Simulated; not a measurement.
# The 1T-ZnCl2 bilayer (AA) under a gate

Wanted: Fermi level and gate voltage of the 1T-ZnCl2 bilayer (AA) as it is charged.

Main program and level: unnamed code; plane-wave DFT, LDA, built-in PAW, in the first sound run; inputs show where later runs differ.

## Step 1: The structure

The cell holds 6 atoms: 4 Cl and 2 Zn. Cell: a = 3.064 Å, b = 3.064 Å, c = 47.624 Å, α = 90.0°, β = 90.0°, γ = 120.0°. Regions: layer 1: 1T-ZnCl2, 3 atoms (2 Cl and 1 Zn); layer 2: 1T-ZnCl2, 3 atoms (2 Cl and 1 Zn). Vacuum lies along c.

## Step 2: Relaxing the slab

The starting cell is a guess, so the in-plane lattice and the atoms are relaxed first, with the slab cut off from its images along the normal.

File input.yaml:

```yaml
crystal:
  lattice:
    - [3.064394, 0.0, 0.0]
    - [-1.532197, 2.6538430512, 0.0]
    - [0.0, 0.0, 47.6236857556]
  atoms:
    - { symbol: Cl, position: [0.6666666667, 0.3333333333, 0.4126098114] }
    - { symbol: Zn, position: [0.0, 0.0, 0.4400314908] }
    - { symbol: Cl, position: [0.3333333333, 0.6666666667, 0.4674531701] }
    - { symbol: Cl, position: [0.6666666667, 0.3333333333, 0.5325468299] }
    - { symbol: Zn, position: [0.0, 0.0, 0.5599685092] }
    - { symbol: Cl, position: [0.3333333333, 0.6666666667, 0.5873901886] }
  periodic: [true, true, false]
kpoints:
  mp_grid: { grid: [12, 12, 1] }
hamiltonian:
  xc: lda
scf:
  occupations: { method: fermi_dirac, width: 0.05 }
  convergence: { dr2_threshold: 1.0e-09 }
relax:
  f_tol: 0.004
  max_steps: 90
  cell: {}
output:
  write_potential: true
  write_density: true
  volumetric_format: npy
```

Launch:

```
dft run input.yaml --threads 4 --pin off --max-ram 12288MiB --backend cpu --events-out ev --progress --plain --runs-dir out
```

Numbers of over 12 decimals in the logs are rounded to 6 here.

Log:

```text
Warning: relax.cell: scf.convergence.dr2_threshold = 1e-9 eV is looser than the 1.7870042271e-10 eV advised for a relaxation that steers and ends on the stress (1e-10 eV for each atom of the cell: 6, times the square of relax.cell.stress_2d_tol = 0.05 N/m over 18.3 Å (the atoms' height at the walk's start and 5 Å past either face), 2.729e-2 GPa, over a crystal's default 0.05). What an SCF threshold leaves in a stress goes as its square root, and in the free energy as the threshold itself, and one threshold admits the most on a small cell: [figures from the program's tests cut] Set scf.convergence.dr2_threshold to 1.7870042271e-10 eV or tighter. [rest of the remark cut]
Engine: dft, aarch64-unknown-linux-gnu
Pseudopotentials: kind: paw
Pseudopotential: Cl, paw, valence charge 7, recommended cutoff 420 eV (normal), Cl.paw
Pseudopotential: Zn, paw, valence charge 12, recommended cutoff 420 eV (normal), Zn.paw
Functional definition: SPW92
  exchange = slater_x
  correlation = pw_c
Crystal: 6 atoms, lattice volume = 387.296 Å³
Basis set: ecut = 420 eV, 7527 PW (Γ)
Bands: 32, of which v1, the nominal top of the filled ones, is band 26 counted from 1 (25 counted from 0)
Symmetry: 12 space group operations
Space group: P-3m1 (ITA 164), of the structure as read, at distance tolerance 7.3e-5 Å
k-points: 19 of 144
Non-local potential: Cl, projectors of the file, l = 0: 2, l = 1: 2, l = 2: 2
Non-local potential: Zn, projectors of the file, l = 0: 2, l = 1: 2, l = 2: 3, l = 3: 1
PAW form: soft (Blöchl's): semilocal exchange-correlation on the pseudo side does not see the compensation charge
PAW frozen core: Cl, regenerated for the run's functional, and the local potential with it (the file was generated under x = pbe(κ = 0.804, μ = 0.219515), c = pbe(β = 0.066725))
PAW frozen core: Zn, regenerated for the run's functional, and the local potential with it (the file was generated under x = pbe(κ = 0.804, μ = 0.219515), c = pbe(β = 0.066725))
PAW one-centre angular grid: Cl, 110 points (default); XC on 64 Gauss nodes
PAW one-centre angular grid: Zn, 590 points (default); XC on 64 Gauss nodes
Initial density: superposition of atomic densities (neutral atoms: chi_scale 0, normalization atom), corrected by the library's trained network
Initial wavefunctions: pseudopotential atomic-orbital guess
Functional: x = slater, c = lda
SCF iter   1: F=—  HF=-10672.408422 eV  |F-HF|=—  |Δ(HF+E_count)|=         —  Δρ=5.69e-3  dr2=6.85e-2  ethr=1.77e-3  ⟨swp⟩=20.2  Hψ=5841  notcnv=0
preconditioner: auto → Resta (q_TF=auto, 1.952 Å⁻¹)  ε∞=2.1  [insulator: Δε(μ)=4.305 eV  Ē_g=13.156 eV  σ=0.050 eV  W_gap=1.00  n_scr=28 (ndim 8)  ℏωp=13.6 eV  f_vac=0.750  D(μ)=0.00/eV (n_scr^D=0)  ε∞_Penn≈2.1  vacuum switching on, ρ_ref=1.3e-2 e/Å³]
SCF iter   2: F=—  HF=-10672.389096 eV  |F-HF|=—  |Δ(HF+E_count)|=   1.93e-2  Δρ=1.80e-3  dr2=8.83e-3  ethr=1.32e-4  ⟨swp⟩=3.2  Hψ=1778  notcnv=0  defer=32
SCF iter   3: F=—  HF=-10672.386052 eV  |F-HF|=—  |Δ(HF+E_count)|=   3.04e-3  Δρ=1.41e-3  dr2=3.83e-3  ethr=1.70e-5  ⟨swp⟩=2.7  Hψ=1268  notcnv=0  defer=32
SCF iter   4: F=—  HF=-10672.385000 eV  |F-HF|=—  |Δ(HF+E_count)|=   1.05e-3  Δρ=2.18e-4  dr2=8.29e-5  ethr=7.37e-6  ⟨swp⟩=2.9  Hψ=1329  notcnv=0  defer=32
SCF iter   5: F=—  HF=-10672.384987 eV  |F-HF|=—  |Δ(HF+E_count)|=   1.24e-5  Δρ=3.19e-5  dr2=7.47e-6  ethr=1.59e-7  ⟨swp⟩=3.4  Hψ=1534  notcnv=0  defer=32
SCF iter   6: F=—  HF=-10672.384978 eV  |F-HF|=—  |Δ(HF+E_count)|=   8.83e-6  Δρ=2.05e-5  dr2=1.96e-6  ethr=1.44e-8  ⟨swp⟩=3.2  Hψ=1294  notcnv=0  defer=32
SCF iter   7: F=—  HF=-10672.385053 eV  |F-HF|=—  |Δ(HF+E_count)|=   7.46e-5  Δρ=9.43e-6  dr2=3.38e-7  ethr=3.78e-9  ⟨swp⟩=3.0  Hψ=1102  notcnv=0  defer=33
SCF iter   8: F=—  HF=-10672.385053 eV  |F-HF|=—  |Δ(HF+E_count)|=   1.19e-8  Δρ=2.49e-6  dr2=1.42e-8  ethr=6.50e-10  ⟨swp⟩=3.3  Hψ=1316  notcnv=0  defer=33
SCF iter   9: F=-10672.385053 eV  HF=-10672.385053 eV  |F-HF|=5.26e-10  |Δ(HF+E_count)|=   1.76e-9  Δρ=5.99e-7  dr2=7.99e-10  ethr=1.92e-12  ⟨swp⟩=10.1  Hψ=6292  notcnv=0
SCF 1 converged in 9 iterations: F = -10672.385053 eV  dr2 = 7.99e-10
  greatest PAW one-centre occupation: 0.991 electrons in one spin orbital (limit 2), on the Zn atom at site 4 (counted from 0), in its partial waves of l = 2
relax step   1: F+E_penalty+E_count = -10672.38505304 eV  Δ(F+E_penalty+E_count) = +0.000e0 eV  max|allowed force component| = 3.088e0 eV/Å  Δτ_max = 0.0000 Å  P = +46.588 N/m  Ω = 387.296 Å³  fix = [c, alpha, beta]  reactions: c +0.000 N/m  (9 SCF iters, accepted)
Crystal: 6 atoms, lattice volume = 426.811 Å³
Basis set: ecut = 420 eV, 8475 PW (Γ)
Initial density: handed on by an earlier stage of this run
Initial wavefunctions: those handed on with the density
iter 1 solved again at ethr=1.33e-4 eV; its pass at ethr=3.10e-3 eV (dr2=6.91e-2 eV) is discarded
SCF iter   1: F=—  HF=-10674.442419 eV  |F-HF|=—  |Δ(HF+E_count)|=         —  Δρ=3.33e-3  dr2=6.81e-2  ethr=1.33e-4  ⟨swp⟩=2.6  Hψ=5291  notcnv=0
preconditioner: auto → Resta (q_TF=auto, 1.921 Å⁻¹)  ε∞=2.0  [insulator: Δε(μ)=4.409 eV  Ē_g=12.661 eV  σ=0.050 eV  W_gap=1.00  n_scr=28 (ndim 8)  ℏωp=13.0 eV  f_vac=0.749  D(μ)=0.00/eV (n_scr^D=0)  ε∞_Penn≈2.0  vacuum switching on, ρ_ref=1.2e-2 e/Å³]
SCF iter   2: F=—  HF=-10674.420636 eV  |F-HF|=—  |Δ(HF+E_count)|=   2.18e-2  Δρ=1.22e-3  dr2=4.98e-3  ethr=1.31e-4  ⟨swp⟩=3.1  Hψ=1154  notcnv=0
SCF iter   3: F=—  HF=-10674.419686 eV  |F-HF|=—  |Δ(HF+E_count)|=   9.50e-4  Δρ=4.29e-4  dr2=6.66e-4  ethr=9.57e-6  ⟨swp⟩=3.1  Hψ=1459  notcnv=0
SCF iter   4: F=—  HF=-10674.419547 eV  |F-HF|=—  |Δ(HF+E_count)|=   1.38e-4  Δρ=2.48e-4  dr2=1.61e-4  ethr=1.28e-6  ⟨swp⟩=2.6  Hψ=1281  notcnv=0
SCF iter   5: F=—  HF=-10674.419507 eV  |F-HF|=—  |Δ(HF+E_count)|=   4.06e-5  Δρ=5.12e-5  dr2=1.04e-5  ethr=3.10e-7  ⟨swp⟩=2.6  Hψ=1207  notcnv=0
SCF iter   6: F=—  HF=-10674.419500 eV  |F-HF|=—  |Δ(HF+E_count)|=   7.19e-6  Δρ=1.49e-5  dr2=7.48e-7  ethr=2.00e-8  ⟨swp⟩=2.9  Hψ=1480  notcnv=0  defer=2
SCF iter   7: F=—  HF=-10674.419565 eV  |F-HF|=—  |Δ(HF+E_count)|=   6.51e-5  Δρ=5.37e-6  dr2=4.63e-7  ethr=1.44e-9  ⟨swp⟩=3.1  Hψ=1340  notcnv=0  defer=2
SCF iter   8: F=—  HF=-10674.419565 eV  |F-HF|=—  |Δ(HF+E_count)|=   8.75e-8  Δρ=1.20e-6  dr2=6.24e-9  ethr=8.91e-10  ⟨swp⟩=2.5  Hψ=897  notcnv=0  defer=2
SCF iter   9: F=—  HF=-10674.419565 eV  |F-HF|=—  |Δ(HF+E_count)|=   5.56e-9  Δρ=9.27e-7  dr2=2.45e-9  ethr=1.92e-12  ⟨swp⟩=12.2  Hψ=5913  notcnv=0
SCF iter  10: F=-10674.419565 eV  HF=-10674.419565 eV  |F-HF|=2.24e-10  |Δ(HF+E_count)|=  3.58e-10  Δρ=1.54e-7  dr2=7.68e-11  ethr=1.92e-12  ⟨swp⟩=9.2  Hψ=4540  notcnv=0
[...]
relax step   4: F+E_penalty+E_count = -10675.21426750 eV  Δ(F+E_penalty+E_count) = -1.052e-1 eV  max|allowed force component| = 7.033e-2 eV/Å  Δτ_max = 0.1100 Å  P = +1.343 N/m  Ω = 488.047 Å³  energy of the carried Pulay correction = -1.216e-2 eV  fix = [c, alpha, beta]  reactions: c +0.000 N/m  (9 SCF iters, accepted)
[...]
relax step   5: F+E_penalty+E_count = -10675.22120999 eV  Δ(F+E_penalty+E_count) = -6.942e-3 eV  max|allowed force component| = 1.232e-2 eV/Å  Δτ_max = 0.0463 Å  P = -0.118 N/m  Ω = 494.765 Å³  energy of the carried Pulay correction = -1.287e-2 eV  fix = [c, alpha, beta]  reactions: c -0.000 N/m  (8 SCF iters, accepted)
[...]
relax step   6: F+E_penalty+E_count = -10675.22138797 eV  Δ(F+E_penalty+E_count) = -1.780e-4 eV  max|allowed force component| = 2.057e-3 eV/Å  Δτ_max = 0.0080 Å  P = -0.007 N/m  Ω = 494.227 Å³  energy of the carried Pulay correction = -1.281e-2 eV  fix = [c, alpha, beta]  reactions: c -0.000 N/m  (7 SCF iters, accepted)
[...]
relax step   7: F+E_penalty+E_count = -10675.24767122 eV  Δ(F+E_penalty+E_count) = -2.628e-2 eV  max|allowed force component| = 7.931e-3 eV/Å  Δτ_max = 0.0000 Å  P = +0.445 N/m  Ω = 494.227 Å³  fix = [c, alpha, beta]  reactions: c +0.000 N/m  stress off target by 4.45e-1 N/m on what of the cell is left free  SCF on the basis re-selected at this cell (its energy is not comparable with the rows above)  (7 SCF iters)
[...]
relax step   8: F+E_penalty+E_count = -10675.24818879 eV  Δ(F+E_penalty+E_count) = -5.176e-4 eV  max|allowed force component| = 4.280e-2 eV/Å  Δτ_max = 0.0158 Å  P = +0.240 N/m  Ω = 497.328 Å³  energy of the carried Pulay correction = -1.551e-4 eV  fix = [c, alpha, beta]  reactions: c +0.000 N/m  (7 SCF iters, accepted)
[...]
relax step   9: F+E_penalty+E_count = -10675.24859530 eV  Δ(F+E_penalty+E_count) = -4.065e-4 eV  max|allowed force component| = 2.308e-3 eV/Å  Δτ_max = 0.0042 Å  P = +0.023 N/m  Ω = 497.640 Å³  energy of the carried Pulay correction = -1.711e-4 eV  fix = [c, alpha, beta]  reactions: c +0.000 N/m  (7 SCF iters, accepted)
iter 1 solved again at ethr=2.24e-6 eV; its pass at ethr=3.10e-3 eV (dr2=1.17e-3 eV) is discarded
SCF iter   1: F=—  HF=-10675.247239 eV  |F-HF|=—  |Δ(HF+E_count)|=         —  Δρ=5.83e-5  dr2=3.80e-7  ethr=2.24e-6  ⟨swp⟩=4.3  Hψ=7505  notcnv=0
eigensolver tolerance schedule: the retry pair's looser diagonalisation over-reported the residual by 3071.99 of it (diagonalisation noise at an unbounded share of the residual, at the tolerance the schedule requests for it); recorded, not acted on — ethr = c·dr2/N_el stays at c = 1.0e-1
preconditioner: auto → Resta (q_TF=auto, 1.872 Å⁻¹)  ε∞=2.0  [insulator: Δε(μ)=4.436 eV  Ē_g=12.046 eV  σ=0.050 eV  W_gap=1.00  n_scr=28 (ndim 8)  ℏωp=12.0 eV  f_vac=0.751  D(μ)=0.00/eV (n_scr^D=0)  ε∞_Penn≈2.0  vacuum switching on, ρ_ref=1.1e-2 e/Å³]
SCF iter   2: F=—  HF=-10675.248186 eV  |F-HF|=—  |Δ(HF+E_count)|=   9.46e-4  Δρ=2.95e-5  dr2=1.44e-7  ethr=7.30e-10  ⟨swp⟩=4.8  Hψ=2198  notcnv=0
SCF iter   3: F=—  HF=-10675.248657 eV  |F-HF|=—  |Δ(HF+E_count)|=   4.72e-4  Δρ=8.44e-6  dr2=2.98e-8  ethr=2.76e-10  ⟨swp⟩=2.6  Hψ=1166  notcnv=0
SCF iter   4: F=—  HF=-10675.248766 eV  |F-HF|=—  |Δ(HF+E_count)|=   1.09e-4  Δρ=6.90e-7  dr2=8.97e-10  ethr=1.92e-12  ⟨swp⟩=17.9  Hψ=6841  notcnv=0
SCF iter   5: F=-10675.248770 eV  HF=-10675.248769 eV  |F-HF|=9.67e-7  |Δ(HF+E_count)|=   2.79e-6  Δρ=2.63e-7  dr2=1.95e-10  ethr=1.72e-12  ⟨swp⟩=8.5  Hψ=4539  notcnv=0
SCF 10 converged in 5 iterations: F = -10675.248770 eV  dr2 = 1.95e-10
relax step  10: F+E_penalty+E_count = -10675.24876978 eV  Δ(F+E_penalty+E_count) = -1.745e-4 eV  max|allowed force component| = 2.251e-3 eV/Å  Δτ_max = 0.0000 Å  P = +0.022 N/m  Ω = 497.640 Å³  fix = [c, alpha, beta]  reactions: c +0.000 N/m  stress off target by 2.22e-2 N/m on what of the cell is left free  SCF on the basis re-selected at this cell (its energy is not comparable with the rows above)  (5 SCF iters)
basis re-selected at this cell: Δ(F+E_penalty+E_count) = -1.745e-4 eV, ΔP = -0.001 N/m vs the last step (what re-selecting the basis moved, of the pressure what is left beyond the Pulay correction that the steps carried, after the strain that the cell walked since its last selection, with what the two solves' SCF thresholds leave and, on support functions, any second-order correction that the steps lacked; it is no m [...]
WARN: The output density's exchange-correlation potential varies sharply where the density is thin. Do not read a vacuum level from v_tot or v_xc, or from such a field of the output density. On a cell that repeats whose density bears no net charge and no dipole along the vacuum's axis use v_es (v_loc + v_h of the components); under efield.dipole_correction with no amplitude use v_es + v_field, which holds any externa [...]
SCF converged after 5 iterations
Free energy (F): -10675.248770 eV
Harris-Foulkes:  -10675.248769 eV  (|F-HF|=9.67e-7)
Internal energy: -10675.248770 eV  (E = F + TS)
E sigma→0 (E₀):  -10675.248770 eV
Fermi energy:    -5.525549 eV
--- Per-component energies (eV) ---
  E_band       = -661.707510
  E_kinetic    = 909.019342
  E_local      = -201983.064915  (includes V_loc(G=0)·N_el)
  E_nonlocal   = 1364.389466
  E_hartree    = 100221.293691
  E_xc         = -692.831620
  E_vxc        = -590.720805  (∫ρ·V_xc dr)
  E_paw        = -6022.288755  (= ΣΔE_a)
  E_vpaw       = -803.922935  (= ΣTr[D̂ρ^β])
  E_aug_tail   = -0.000337  (compensation charges beyond the density's cutoff)
  E_ewald      = 95524.358107
  E_core_change = 3.876250  (= ΣΔE_core)
  E_smearing   = -0.000000  (= −TS)
  E_closure    = -0.000000  (closes the sum)
  Σ components = -10675.248770   (vs F -10675.248770, Δ=0.00e0)
--- Forces (eV/Å), atoms counted from 1 ---
  atom   1  Cl     0.00000000    -0.00000000    -0.00218480
  atom   2  Zn    -0.00000000     0.00000000    -0.00045461
  atom   3  Cl     0.00000000     0.00000000     0.00225053
  atom   4  Cl    -0.00000000    -0.00000000    -0.00225053
  atom   5  Zn     0.00000000    -0.00000000     0.00045461
  atom   6  Cl     0.00000000     0.00000000     0.00218480
  max |Σ_I F_I| component: 1.45e-19 eV/Å
--- 2D stress c σ (N/m, compression-positive) ---
        0.022241       0.000000      -0.000000
       -0.000000       0.022241       0.000000
       -0.000000       0.000000       0.000000
  P = ½ c Tr σ = 0.0222 N/m
--- Band table (eV; the first three rows and the last of 19) ---
  k-point 0: bands = [... 22 lower, -7.8637, -7.8637, -7.8112, -7.8112, -3.3723, -2.7925, -1.4942 (-1.4942°), -1.4687 (-1.4687°), ... 2 higher]
  k-point 1: bands = [... 22 lower, -8.0842, -8.0368, -7.8686, -7.8083, -3.0709, -2.5907, -1.1576 (-1.1576°), -1.1341 (-1.1341°), ... 2 higher]
  k-point 2: bands = [... 22 lower, -8.5905, -8.2253, -7.8976, -7.8195, -2.4967, -2.2768, -0.6484 (-0.6484°), -0.5722 (-0.5722°), ... 2 higher]
  k-point 18: bands = [... 22 lower, -8.5967, -8.5967, -8.2249, -8.2249, -2.5371, -2.1612, 0.5798, 0.5798, ... 2 higher]
  ° read free of the cell's end (the report's vacuum.weakly_bound_levels)
--- Relaxed structure (8 steps of the walk, 8 accepted, 2 SCFs on fresh bases) ---
  F+E_penalty+E_count = -10675.24876978 eV   max|allowed force component| = 2.251e-3 eV/Å   (the final SCF, on the basis selected at the relaxed cell)
  cell:  # Å, volume = 497.6404 Å³
    - [3.473610, 0.0, 0]
    - [-1.736805, 3.008234, 0]
    - [0, 0, 47.6236857556]
  atoms:
    - { symbol: Cl, position: [0.666667, 0.333333, 0.412183] }
    - { symbol: Zn, position: [0, 0, 0.440465] }
    - { symbol: Cl, position: [0.333333, 0.666667, 0.468766] }
    - { symbol: Cl, position: [0.666667, 0.333333, 0.531234] }
    - { symbol: Zn, position: [0, 0, 0.559535] }
    - { symbol: Cl, position: [0.333333, 0.666667, 0.587817] }
```

The job ended after 92 s (4 threads of Arm Neoverse N1, shared host; peak memory 0.95 GiB).

Step by step:

```csv
step,energy less that of the first step (eV),largest force component (eV/Å),volume (Å³)
1,0.0000,3.0876,387.30
2,-2.0345,1.2329,426.81
3,-2.7240,0.4441,467.31
4,-2.8292,0.0703,488.05
5,-2.8362,0.0123,494.76
6,-2.8363,0.0021,494.23
7*,-2.8626,0.0079,494.23
8,-2.8631,0.0428,497.33
9,-2.8635,0.0023,497.64
10*,-2.8637,0.0023,497.64
```

Relaxation steps marked * repeat the geometry before them on a plane-wave basis chosen anew for their cell, so energy and pressure can jump there.

The run keeps the 12 symmetry operations that it works with, so distortions that break them were not tested.

```csv
cell as run,before,after,change
a (Å),3.064,3.474,+13.4 %
b (Å),3.064,3.474,+13.4 %
```

The atoms that moved most (Å, along periodic axes as changes of fractional coordinates times the final cell, across vacuum about the mean position):

```csv
atom,dx,dy,dz,length
Cl4,0.000,0.000,-0.063,0.063
Cl3,0.000,0.000,0.063,0.063
Zn5,0.000,0.000,-0.021,0.021
Zn2,0.000,0.000,0.021,0.021
Cl6,0.000,0.000,0.020,0.020
Cl1,0.000,0.000,-0.020,0.020
```

Final coordinates:

```cif
data_structure
_symmetry_space_group_name_H-M 'P 1'
_symmetry_Int_Tables_number 1
_cell_length_a 3.4736
_cell_length_b 3.4736
_cell_length_c 47.6237
_cell_angle_alpha 90.000
_cell_angle_beta 90.000
_cell_angle_gamma 120.000
_cell_volume 497.64
loop_
_atom_site_label
_atom_site_type_symbol
_atom_site_fract_x
_atom_site_fract_y
_atom_site_fract_z
_atom_site_occupancy
Cl1 Cl 0.66667 0.33333 0.41218 1
Zn2 Zn 0.00000 0.00000 0.44047 1
Cl3 Cl 0.33333 0.66667 0.46877 1
Cl4 Cl 0.66667 0.33333 0.53123 1
Zn5 Zn 0.00000 0.00000 0.55953 1
Cl6 Cl 0.33333 0.66667 0.58782 1
```

Numbers from this step:

```yaml
gap_on_the_k_mesh: 4.436 eV
```

The lattice constant a goes from 3.064 to 3.474 Å.

[end of part 1 of 3]

[Logs are printed without paths, hosts, clocks, repeated set-up lines and the standing remarks that a program may print on its own settings, such as how far it seeks lower states.]

[Hosts, paths, dates, database ids (printed as entryN), source tags and the programs' standing remarks are cut or masked in the printed files.]

[Maps of the electrostatic potential energy from the program leave out the sawtooth potential of an applied field or a dipole correction, so their vacuum need not be flat; planar profiles and work functions include it.]
